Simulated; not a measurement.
# A ladder of settings on H-capped CdS nanowire along [112] (50 atoms), part 2 of 3

One fixed geometry of H-capped CdS nanowire along [112] (50 atoms) is solved on a ladder of settings. A setting counts as converged where the r.m.s. difference of forces stays under 1 % of the r.m.s. force.

Kohn-Sham DFT, PBE, PAW (set soft_2), plane waves.

The cell: 15 Cd, 13 S and 22 H. Caps of real hydrogen don't mimic the fractional bonds of a polar compound. Beside vacuum, support functions can miss their usual error bounds without a warning.

So far. Step 3 (Γ point alone): Forces differ from the reference by 57 meV/Å r.m.s., 12 % of their size, far over a tolerance of 1 %; the energy by -8.6 meV/atom. The setting is coarser than the default on purpose. Step 4 (Accuracy high): Forces differ from the reference by 0.002 meV/Å r.m.s., 4.0e-4 % of their size.

### 5. Functional BLYP

BLYP pairs Becke exchange with LYP correlation, a common choice for molecules and liquids; it tends to underbind solids.

This step: Kohn-Sham DFT, BLYP, PAW (set soft_2), plane waves.

The input, input.yaml:

```yaml
crystal:
  lattice:
    - [21.00398, 0.0, 0.0]
    - [0.0, 20.5978, 0.0]
    - [0.0, 0.0, 7.12557]
  atoms:
    [... the 50 atom lines of step 2 ...]
kpoints:
  mp_grid: { grid: [1, 1, 2] }
hamiltonian:
  xc: blyp
scf:
  occupations: { method: gaussian, width: 0.05 }
output:
  forces: true
  populations: true
  dos:
    method: { smearing: { sigma: 0.15 } }
    de: 0.1
    projected:
      site_lists:
        Cd: [Cd]
        H: [H]
        S: [S]
        wire: [0, 1, 2, 3, 4, 5, 6, 7, 8, 9, 10, 11, 12, 13, 14, 15, 16, 17, 18, 19, 20, 21, 22, 23, 24, 25, 26, 27]
        hydrogen: [28, 29, 30, 31, 32, 33, 34, 35, 36, 37, 38, 39, 40, 41, 42, 43, 44, 45, 46, 47, 48, 49]
  eigenvalues: true
```

Command:

```sh
dft run input.yaml --threads 8 --pin off --max-ram 15872MiB --backend cpu --events-out ev --progress --plain --runs-dir out
```

Numbers of over 12 decimals in the logs are rounded to 6 here.

What it wrote:

```text
[...]
Crystal: 50 atoms, lattice volume = 3082.777 Å³
Basis set: ecut = 420 eV, 60181 PW (Γ), exchange–correlation on 288×288×96 points (8 copies of the dense FFT grid, shifted against one another)
Bands: 250, of which v1, the nominal top of the filled ones, is band 200 counted from 1 (199 counted from 0)
Symmetry: 1 space group operations
[...]
k-points: 2
[...]
SCF iter   1: F=—  HF=-136184.477162 eV  |F-HF|=—  |Δ(HF+E_count)|=         —  Δρ=8.31e-3  dr2=1.78e1  ethr=1.77e-3  ⟨swp⟩=7.0  Hψ=2163  notcnv=0  defer=63
[...]
SCF iter  22: F=—  HF=-136182.619741 eV  |F-HF|=—  |Δ(HF+E_count)|=   5.23e-7  Δρ=2.01e-6  dr2=2.24e-7  ethr=1.21e-10  ⟨swp⟩=2.0  Hψ=694  notcnv=0  defer=78
SCF iter  23: F=-136182.619741 eV  HF=-136182.619741 eV  |F-HF|=1.87e-7  |Δ(HF+E_count)|=   1.16e-7  Δρ=1.30e-6  dr2=9.16e-8  ethr=2.50e-11  ⟨swp⟩=18.5  Hψ=3195  notcnv=0
SCF 1 converged in 23 iterations: F = -136182.619741 eV  dr2 = 9.16e-8
[...]
SCF converged after 23 iterations
Free energy (F): -136182.619741 eV
[...]
Internal energy: -136182.578742 eV  (E = F + TS)
E sigma→0 (E₀):  -136182.599242 eV
Entropy (-TS):   -0.040999 eV (-0.820 meV/atom)
Fermi energy:    -2.061838 eV
[...]
Σ components = -136182.619741   (vs F -136182.619741, Δ=0.00e0)
--- Forces (eV/Å), atoms counted from 1 ---
  atom   1  Cd     0.20725678    -0.35361086    -0.26619069
  atom   2  S     -0.24132394    -0.25163525     0.31290341
  atom   3  Cd    -0.91455556     0.12624642    -0.87928272
  atom   4  S      0.51865782    -0.02656161     0.61664675
[...]
atom  50  H     -0.32619396     0.53410004     1.86351055
  max |Σ_I F_I| component: 1.38e-4 eV/Å
--- Band table (eV) ---
[...]
--- Löwdin populations: 50 sites ---
  site symbol       q [e]
     0     Cd     18.7313
     1      S      6.6079
     2     Cd     18.7748
[...]
49      H      1.2705
  spilling = 0.008979 (of n_electrons = 400.000000)
```

Run time: 36 s. Hardware: 8 threads of Intel Xeon 6975P-C (Granite Rapids), shared host; peak memory 6.6 GiB.

Forces differ from the reference by 90 meV/Å r.m.s., 18 % of their size.

### 6. Cutoff 200 eV

The basis is cut, and this run measures the price in accuracy. It goes from 420 to 200 eV.

This step: Kohn-Sham DFT, PBE, PAW (set soft_2), plane waves.

Changes to input.yaml since step 5:

```diff
@@ -10,3 +10,3 @@
 hamiltonian:
-  xc: blyp
+  xc: pbe
 scf:
@@ -17,3 +17,3 @@
   dos:
-    method: { smearing: { sigma: 0.15 } }
+    method: { smearing: { sigma: 0.08 } }
     de: 0.1
@@ -27 +27,3 @@
   eigenvalues: true
+basis:
+  ecutwfc: "200 eV"
```

What it wrote:

```text
Warning: basis.ecutwfc = 200 eV is below the records' recommended 420 eV, and the density's cutoff is lower with it unless basis.ecutrho_ratio is high enough to keep the records' density cutoff: compare with a run at a higher cutoff
[...]
Crystal: 50 atoms, lattice volume = 3082.777 Å³
Basis set: ecut = 200 eV, 19811 PW (Γ), exchange–correlation on 200×192×72 points (8 copies of the dense FFT grid, shifted against one another)
Bands: 250, of which v1, the nominal top of the filled ones, is band 200 counted from 1 (199 counted from 0)
Symmetry: 1 space group operations
[...]
k-points: 2
[...]
SCF iter   1: F=—  HF=-135709.528575 eV  |F-HF|=—  |Δ(HF+E_count)|=         —  Δρ=5.46e-2  dr2=6.00e1  ethr=1.77e-3  ⟨swp⟩=7.0  Hψ=2045  notcnv=0  defer=69
[...]
SCF iter  25: F=-135685.450280 eV  HF=-135685.450280 eV  |F-HF|=1.20e-7  |Δ(HF+E_count)|=   1.57e-7  Δρ=9.58e-7  dr2=5.60e-8  ethr=2.50e-11  ⟨swp⟩=21.5  Hψ=2531  notcnv=0
SCF 1 converged in 25 iterations: F = -135685.450280 eV  dr2 = 5.60e-8
[...]
SCF converged after 25 iterations
Free energy (F): -135685.450280 eV
[...]
Internal energy: -135685.406503 eV  (E = F + TS)
E sigma→0 (E₀):  -135685.428392 eV
Entropy (-TS):   -0.043777 eV (-0.876 meV/atom)
Fermi energy:    -2.264275 eV
[...]
--- Forces (eV/Å), atoms counted from 1 ---
  atom   1  Cd     0.72915389     0.07913309     0.02788484
  atom   2  S      0.13647955    -0.04350304     0.12830446
  atom   3  Cd    -0.45242410    -0.10263074    -0.62806148
  atom   4  S      0.91993449     0.11675468     0.38673738
  atom   5  Cd    -0.75023203    -0.16365468    -0.53540065
  atom   6  Cd     0.02860627     0.00382569    -0.16784514
  atom   7  S      0.07916006     1.21262460     0.07674380
  atom   8  Cd     0.15599193     0.14900045     0.37106296
  atom   9  S     -0.04614604     0.69426243     0.16950064
  atom  10  Cd    -0.31354684    -0.71956654     0.35724546
  atom  11  S      0.51590054     0.08595940     0.33347568
  atom  12  Cd     0.11223778    -0.49114893     0.38647384
  atom  13  S      0.16239065     0.53474681    -0.01264649
  atom  14  Cd    -0.01117186    -0.77174446    -0.52378950
[...]
atom  49  H      0.31018745     0.25157349    -0.21140338
  atom  50  H     -0.33497336     0.66913227     2.25685389
  max |Σ_I F_I| component: 4.85e-4 eV/Å
--- Band table (eV) ---
[...]
--- Löwdin populations: 50 sites ---
  site symbol       q [e]
     0     Cd     18.7352
     1      S      6.6369
     2     Cd     18.7738
[...]
49      H      1.2543
  spilling = 0.009640 (of n_electrons = 400.000000)
```

Run time: 15 s. Hardware: 8 threads; peak memory 2.5 GiB; 85 s of CPU time.

The program notes that the cutoff lies under the one recommended for these potentials.

Forces differ from the reference by 187 meV/Å r.m.s., 39 % of their size, far over a tolerance of 1 %; the energy by +4038 meV/atom. The setting is coarser than the default on purpose.

### 7. Functional r2SCAN (500 eV)

The meta-GGA r2SCAN uses the kinetic energy density as well as the density and its gradient. Besides, the cutoff goes from 420 to 500 eV.

This step: Kohn-Sham DFT, r2SCAN, PAW (set soft_2), plane waves.

Changes to input.yaml since step 6:

```diff
@@ -10,3 +10,3 @@
 hamiltonian:
-  xc: pbe
+  xc: r2scan
 scf:
@@ -17,3 +17,3 @@
   dos:
-    method: { smearing: { sigma: 0.08 } }
+    method: { smearing: { sigma: 0.1 } }
     de: 0.1
@@ -27,3 +27 @@
   eigenvalues: true
-basis:
-  ecutwfc: "200 eV"
```

What it wrote:

```text
[...]
Crystal: 50 atoms, lattice volume = 3082.777 Å³
Basis set: ecut = 500 eV, 78167 PW (Γ), exchange–correlation on 640×640×216 points (64 copies of the dense FFT grid, shifted against one another)
Bands: 250, of which v1, the nominal top of the filled ones, is band 200 counted from 1 (199 counted from 0)
Symmetry: 1 space group operations
[...]
k-points: 2
[...]
SCF iter   1: F=—  HF=-136147.873952 eV  |F-HF|=—  |Δ(HF+E_count)|=         —  Δρ=8.14e-3  dr2=1.79e1  dr2_τ=3.67e-1  ethr=1.77e-3  ⟨swp⟩=8.0  Hψ=2350  notcnv=0  defer=59
[...]
SCF iter  24: F=—  HF=-136145.750006 eV  |F-HF|=—  |Δ(HF+E_count)|=   8.03e-8  Δρ=1.48e-6  dr2=1.07e-7  dr2_τ=1.19e-9  ethr=2.50e-11  ⟨swp⟩=24.0  Hψ=3259  notcnv=0
SCF iter  25: F=-136145.750006 eV  HF=-136145.750006 eV  |F-HF|=3.26e-8  |Δ(HF+E_count)|=   1.19e-7  Δρ=1.03e-6  dr2=6.36e-8  dr2_τ=7.67e-10  ethr=2.50e-11  ⟨swp⟩=7.5  Hψ=1824  notcnv=0
SCF 1 converged in 25 iterations: F = -136145.750006 eV  dr2 = 6.36e-8
[...]
SCF converged after 25 iterations
Free energy (F): -136145.750006 eV
[...]
Internal energy: -136145.708831 eV  (E = F + TS)
E sigma→0 (E₀):  -136145.729419 eV
Entropy (-TS):   -0.041174 eV (-0.823 meV/atom)
Fermi energy:    -2.380741 eV
[...]
Σ components = -136145.750006   (vs F -136145.750006, Δ=0.00e0)
--- Forces (eV/Å), atoms counted from 1 ---
  atom   1  Cd     0.39127426    -0.21000631    -0.22384755
  atom   2  S     -0.14037080    -0.18083831     0.31044998
  atom   3  Cd    -0.76023758     0.06185308    -0.83355926
  atom   4  S      0.66474842    -0.00633020     0.59201348
[...]
atom  50  H     -0.36239418     0.48557651     1.78110831
  max |Σ_I F_I| component: 5.80e-5 eV/Å
--- Band table (eV) ---
[...]
--- Löwdin populations: 50 sites ---
  site symbol       q [e]
     0     Cd     18.7126
     1      S      6.6437
     2     Cd     18.7485
[...]
49      H      1.2697
  spilling = 0.008960 (of n_electrons = 400.000000)
```

Wall time 95 s (8 threads); peak memory 12 GiB; 11 min of CPU time.

Forces differ from the reference by 77 meV/Å r.m.s., 16 % of their size. It took 95 s and 25 cycles; the reference's time can't be set against it, since the two runs asked for unlike analyses.

### 8. Cutoff 600 eV

The basis is enlarged, to see how much basis error the reference still holds. It goes from 420 to 600 eV.

This step: Kohn-Sham DFT, PBE, PAW (set soft_2), plane waves.

Changes to input.yaml since step 7:

```diff
@@ -10,3 +10,3 @@
 hamiltonian:
-  xc: r2scan
+  xc: pbe
 scf:
@@ -17,3 +17,3 @@
   dos:
-    method: { smearing: { sigma: 0.1 } }
+    method: { smearing: { sigma: 0.08 } }
     de: 0.1
@@ -27 +27,3 @@
   eigenvalues: true
+basis:
+  ecutwfc: "600 eV"
```

What it wrote:

```text
[...]
Crystal: 50 atoms, lattice volume = 3082.777 Å³
Basis set: ecut = 600 eV, 102941 PW (Γ), exchange–correlation on 360×360×120 points (8 copies of the dense FFT grid, shifted against one another)
Bands: 250, of which v1, the nominal top of the filled ones, is band 200 counted from 1 (199 counted from 0)
Symmetry: 1 space group operations
[...]
k-points: 2
[...]
SCF iter   1: F=—  HF=-135889.154286 eV  |F-HF|=—  |Δ(HF+E_count)|=         —  Δρ=7.56e-3  dr2=1.71e1  ethr=1.77e-3  ⟨swp⟩=7.5  Hψ=2195  notcnv=0  defer=77
[...]
SCF iter  25: F=—  HF=-135887.439553 eV  |F-HF|=—  |Δ(HF+E_count)|=   1.00e-7  Δρ=1.45e-6  dr2=1.15e-7  ethr=7.66e-11  ⟨swp⟩=2.0  Hψ=504  notcnv=0  defer=78
SCF iter  26: F=-135887.439553 eV  HF=-135887.439553 eV  |F-HF|=3.52e-8  |Δ(HF+E_count)|=   4.86e-8  Δρ=1.02e-6  dr2=5.57e-8  ethr=2.50e-11  ⟨swp⟩=19.5  Hψ=3290  notcnv=0
SCF 1 converged in 26 iterations: F = -135887.439553 eV  dr2 = 5.57e-8
[...]
SCF converged after 26 iterations
Free energy (F): -135887.439553 eV
[...]
Internal energy: -135887.397944 eV  (E = F + TS)
E sigma→0 (E₀):  -135887.418748 eV
Entropy (-TS):   -0.041609 eV (-0.832 meV/atom)
Fermi energy:    -2.208117 eV
[...]
Σ components = -135887.439553   (vs F -135887.439553, Δ=0.00e0)
--- Forces (eV/Å), atoms counted from 1 ---
  atom   1  Cd     0.37325629    -0.20381137    -0.18506345
  atom   2  S     -0.02596328    -0.14929153     0.20039504
  atom   3  Cd    -0.74142780     0.06958163    -0.78608751
  atom   4  S      0.74748374     0.05655364     0.46852319
[...]
atom  50  H     -0.34258374     0.50734065     1.82585448
  max |Σ_I F_I| component: 4.77e-5 eV/Å
--- Band table (eV) ---
[...]
--- Löwdin populations: 50 sites ---
  site symbol       q [e]
     0     Cd     18.7352
     1      S      6.6227
     2     Cd     18.7758
[...]
49      H      1.2660
  spilling = 0.009219 (of n_electrons = 400.000000)
```

The job ended after 65 s (8 threads; peak memory 11 GiB).

Forces differ from the reference by 1.2 meV/Å r.m.s., 0.25 % of their size, well within a tolerance of 1 %; the energy by -1.7 meV/atom. It took 65 s and 26 cycles; the reference's time can't be set against it, since the two runs asked for unlike analyses.

### 9. Support functions medium

The cell is solved in localised support functions.

This step: Kohn-Sham DFT, PBE, PAW (set soft_2), localised support functions (medium).

input.yaml, the sections that differ from step 8:

```yaml
scf:
  occupations: { method: gaussian, width: 0.05 }
  eigensolver: { kind: { support_functions: { accuracy: medium } } }
  mixing: { beta: 0.2 }
  max_iter: 150
output:
  forces: true
# crystal, kpoints, hamiltonian: as in step 8
# basis: removed
```

What it wrote:

```text
Warning: scf.eigensolver.kind.support_functions: disabling space-group detection — the functions' gradient is summed over unrotated k-points, so no spatial operation reduces the k-mesh or symmetrises the density; time reversal is kept, so that k and −k are solved as one point where they differ and the mesh holds both, and exact exchange and, on two spinor components, a DFT+U term hold to it where the run has them: [...]
settings of this run that can trade accuracy for cost: scf.eigensolver.kind.support_functions [...]
[...]
Crystal: 50 atoms, lattice volume = 3082.777 Å³
Basis set: ecut = 420 eV, 60181 PW (Γ), exchange–correlation on 288×288×96 points (8 copies of the dense FFT grid, shifted against one another)
Bands: 240, of which v1, the nominal top of the filled ones, is band 200 counted from 1 (199 counted from 0)
Symmetry: 1 space group operations
k-points: 2
[...]
SCF iter   1: F=—  HF=-135881.879436 eV  |F-HF|=—  |Δ(HF+E_count)|=         —  Δρ=3.36e-2  dr2=6.88e1  ethr=1.00e-1
[...]
SCF iter  33: F=—  HF=-135887.447663 eV  |F-HF|=—  |Δ(HF+E_count)|=   1.55e-6  Δρ=5.20e-6  dr2=1.05e-6  ethr=4.66e-10  κ⁻¹=9.0e-5(r=7)
SCF iter  34: F=-135887.447664 eV  HF=-135887.447663 eV  |F-HF|=7.01e-7  |Δ(HF+E_count)|=   3.67e-7  Δρ=4.00e-6  dr2=6.77e-7  ethr=2.63e-10
SCF 1 converged in 34 iterations: F = -135887.450355 eV  dr2 = 6.77e-7
[...]
SCF converged after 34 iterations
Stability not checked: this state was not tested for a lower state beside it, because the mixer in use, unlike msr1, does not test its closes by its own steps (another_mixer; see scf.mixing.algorithm and scf.lower_state_search)
Free energy (F): -135887.450355 eV
[...]
Internal energy: -135887.408759 eV  (E = F + TS)
E sigma→0 (E₀):  -135887.429557 eV
Entropy (-TS):   -0.041596 eV (-0.832 meV/atom)
Fermi energy:    -2.208031 eV
[...]
Σ components = -135887.450355   (vs F -135887.450355, Δ=0.00e0)
--- Forces (eV/Å), atoms counted from 1 ---
  atom   1  Cd     0.37276232    -0.20287944    -0.18519831
  atom   2  S     -0.02668532    -0.14912024     0.20073515
  atom   3  Cd    -0.74177464     0.06950571    -0.78607071
  atom   4  S      0.74670630     0.05661179     0.46889197
[...]
atom  50  H     -0.34285664     0.50726472     1.82580608
  max |Σ_I F_I| component: 2.08e-3 eV/Å
--- Band table (eV) ---
[...]
guard bands above this table: 34 of the run's 240 bands (output.publish_guard_bands: true publishes all)
[...]
```

It took 90 s on 8 threads; peak memory 3.8 GiB; 10 min of CPU time.

The program notes that the band table was not solved further than the SCF left it and it switched symmetry off.

Keys that differ from the reference: support_functions.accuracy = "medium", scf.max_iter = 150 and scf.mixing.beta = 0.2.

Forces differ from the reference by 1.5 meV/Å r.m.s., 0.30 % of their size, within a tolerance of 1 %; the energy by -1.9 meV/atom. It took 90 s and 34 cycles; the reference's time can't be set against it, since the two runs asked for unlike analyses.

### 10. Own harder PAW set (800 eV)

The potentials are swapped, which tests an error that a higher cutoff doesn't remove. Both sets freeze the same number of core electrons. Besides, the cutoff goes from 420 to 800 eV.

This step: Kohn-Sham DFT, PBE, PAW (dft set), plane waves.

input.yaml, the sections that differ from step 9:

```yaml
hamiltonian:
  xc: pbe
  pseudopotentials: { kind: paw, source: dft }
scf:
  occupations: { method: gaussian, width: 0.05 }
output:
  forces: true
  populations: true
  dos:
    method: { smearing: { sigma: 0.08 } }
    de: 0.1
    projected:
      site_lists:
        Cd: [Cd]
        H: [H]
        S: [S]
        wire: [0, 1, 2, 3, 4, 5, 6, 7, 8, 9, 10, 11, 12, 13, 14, 15, 16, 17, 18, 19, 20, 21, 22, 23, 24, 25, 26, 27]
        hydrogen: [28, 29, 30, 31, 32, 33, 34, 35, 36, 37, 38, 39, 40, 41, 42, 43, 44, 45, 46, 47, 48, 49]
  eigenvalues: true
# crystal, kpoints: as in step 9
```

What it wrote:

```text
[...]
Crystal: 50 atoms, lattice volume = 3082.777 Å³
Basis set: ecut = 800 eV, 158559 PW (Γ), exchange–correlation on 450×432×150 points (8 copies of the dense FFT grid, shifted against one another)
Bands: 250, of which v1, the nominal top of the filled ones, is band 200 counted from 1 (199 counted from 0)
Symmetry: 1 space group operations
[...]
k-points: 2
[...]
SCF iter   1: F=—  HF=-135924.222672 eV  |F-HF|=—  |Δ(HF+E_count)|=         —  Δρ=3.08e-2  dr2=6.27e1  ethr=3.10e-3  ⟨swp⟩=8.0  Hψ=2375  notcnv=0  defer=78
[...]
SCF iter  23: F=—  HF=-135908.561573 eV  |F-HF|=—  |Δ(HF+E_count)|=   2.29e-7  Δρ=2.44e-6  dr2=2.37e-7  ethr=1.12e-10  ⟨swp⟩=2.0  Hψ=677  notcnv=0  defer=78
SCF iter  24: F=-135908.561574 eV  HF=-135908.561574 eV  |F-HF|=4.72e-8  |Δ(HF+E_count)|=   1.48e-7  Δρ=1.34e-6  dr2=7.32e-8  ethr=2.50e-11  ⟨swp⟩=23.5  Hψ=3726  notcnv=0
SCF 1 converged in 24 iterations: F = -135908.561574 eV  dr2 = 7.32e-8
[...]
SCF converged after 24 iterations
Free energy (F): -135908.561574 eV
[...]
Internal energy: -135908.519976 eV  (E = F + TS)
E sigma→0 (E₀):  -135908.540775 eV
Entropy (-TS):   -0.041598 eV (-0.832 meV/atom)
Fermi energy:    -2.216175 eV
[...]
Σ components = -135908.561574   (vs F -135908.561574, Δ=0.00e0)
--- Forces (eV/Å), atoms counted from 1 ---
  atom   1  Cd     0.37301717    -0.20457554    -0.18535816
  atom   2  S     -0.03456123    -0.15297101     0.20532040
  atom   3  Cd    -0.74196114     0.07000873    -0.78758018
  atom   4  S      0.73915121     0.05301209     0.47460749
[...]
atom  50  H     -0.34226845     0.50873662     1.82918325
  max |Σ_I F_I| component: 9.22e-5 eV/Å
--- Band table (eV) ---
[...]
--- Löwdin populations: 50 sites ---
  site symbol       q [e]
     0     Cd     18.7353
     1      S      6.6334
     2     Cd     18.7742
[...]
49      H      1.2704
  spilling = 0.008435 (of n_electrons = 400.000000)
```

It took 2.2 min on 8 threads; peak memory 13 GiB.

The program notes that it cut back its work space to fit the memory limit.

Keys that differ from the reference: hamiltonian.pseudopotentials.kind = "paw" and hamiltonian.pseudopotentials.source = "dft".

Forces differ from the reference by 3.8 meV/Å r.m.s., 0.78 % of their size. It took 2.2 min and 24 cycles; the reference's time can't be set against it, since the two runs asked for unlike analyses.

### 11. All settings compared

Each row is set against the plane-wave reference (Kohn-Sham DFT, PBE, PAW (set soft_2), plane waves; r.m.s. force component 0.486 eV/Å). Energies are set beside the reference only for runs with its functional, potentials and electron count. Times are for 8 threads of Intel Xeon 6975P-C (Granite Rapids), shared host. The reference's time includes the DOS, ELF and grids, which some other runs skip.

```
                        run  Δ force, r.m.s. (meV/Å)  share of r.m.s. force (%)  Δ energy (meV/atom)  cycles     time  host memory (GiB)
                  reference                        -                          -                    -      26     35 s                6.6
              Γ point alone                     57.0                       11.7                -8.57      31     20 s                2.8
              accuracy high                    0.002                     4.0e-4                    0      26     36 s                6.8
            functional BLYP                     89.6                       18.4                    -      23     36 s                6.6
              cutoff 200 eV                      187                       38.6                 4038      25     15 s                2.5
 functional r2SCAN (500 eV)                     76.6                       15.8                    -      25     95 s                 12
              cutoff 600 eV                     1.19                      0.245                -1.67      26     65 s                 11
   support functions medium                     1.47                      0.302                -1.88      34     90 s                3.8
own harder PAW set (800 eV)                     3.78                      0.778                    -      24  2.2 min                 13
```

(Part 2 of 3 ends here.)

[Logs are printed without paths, hosts, clocks, repeated set-up lines and the standing remarks that a program may print on its own settings, such as how far it seeks lower states.]

[Hosts, paths, dates, database ids (printed as entryN), source tags and the programs' standing remarks are cut or masked in the printed files.]
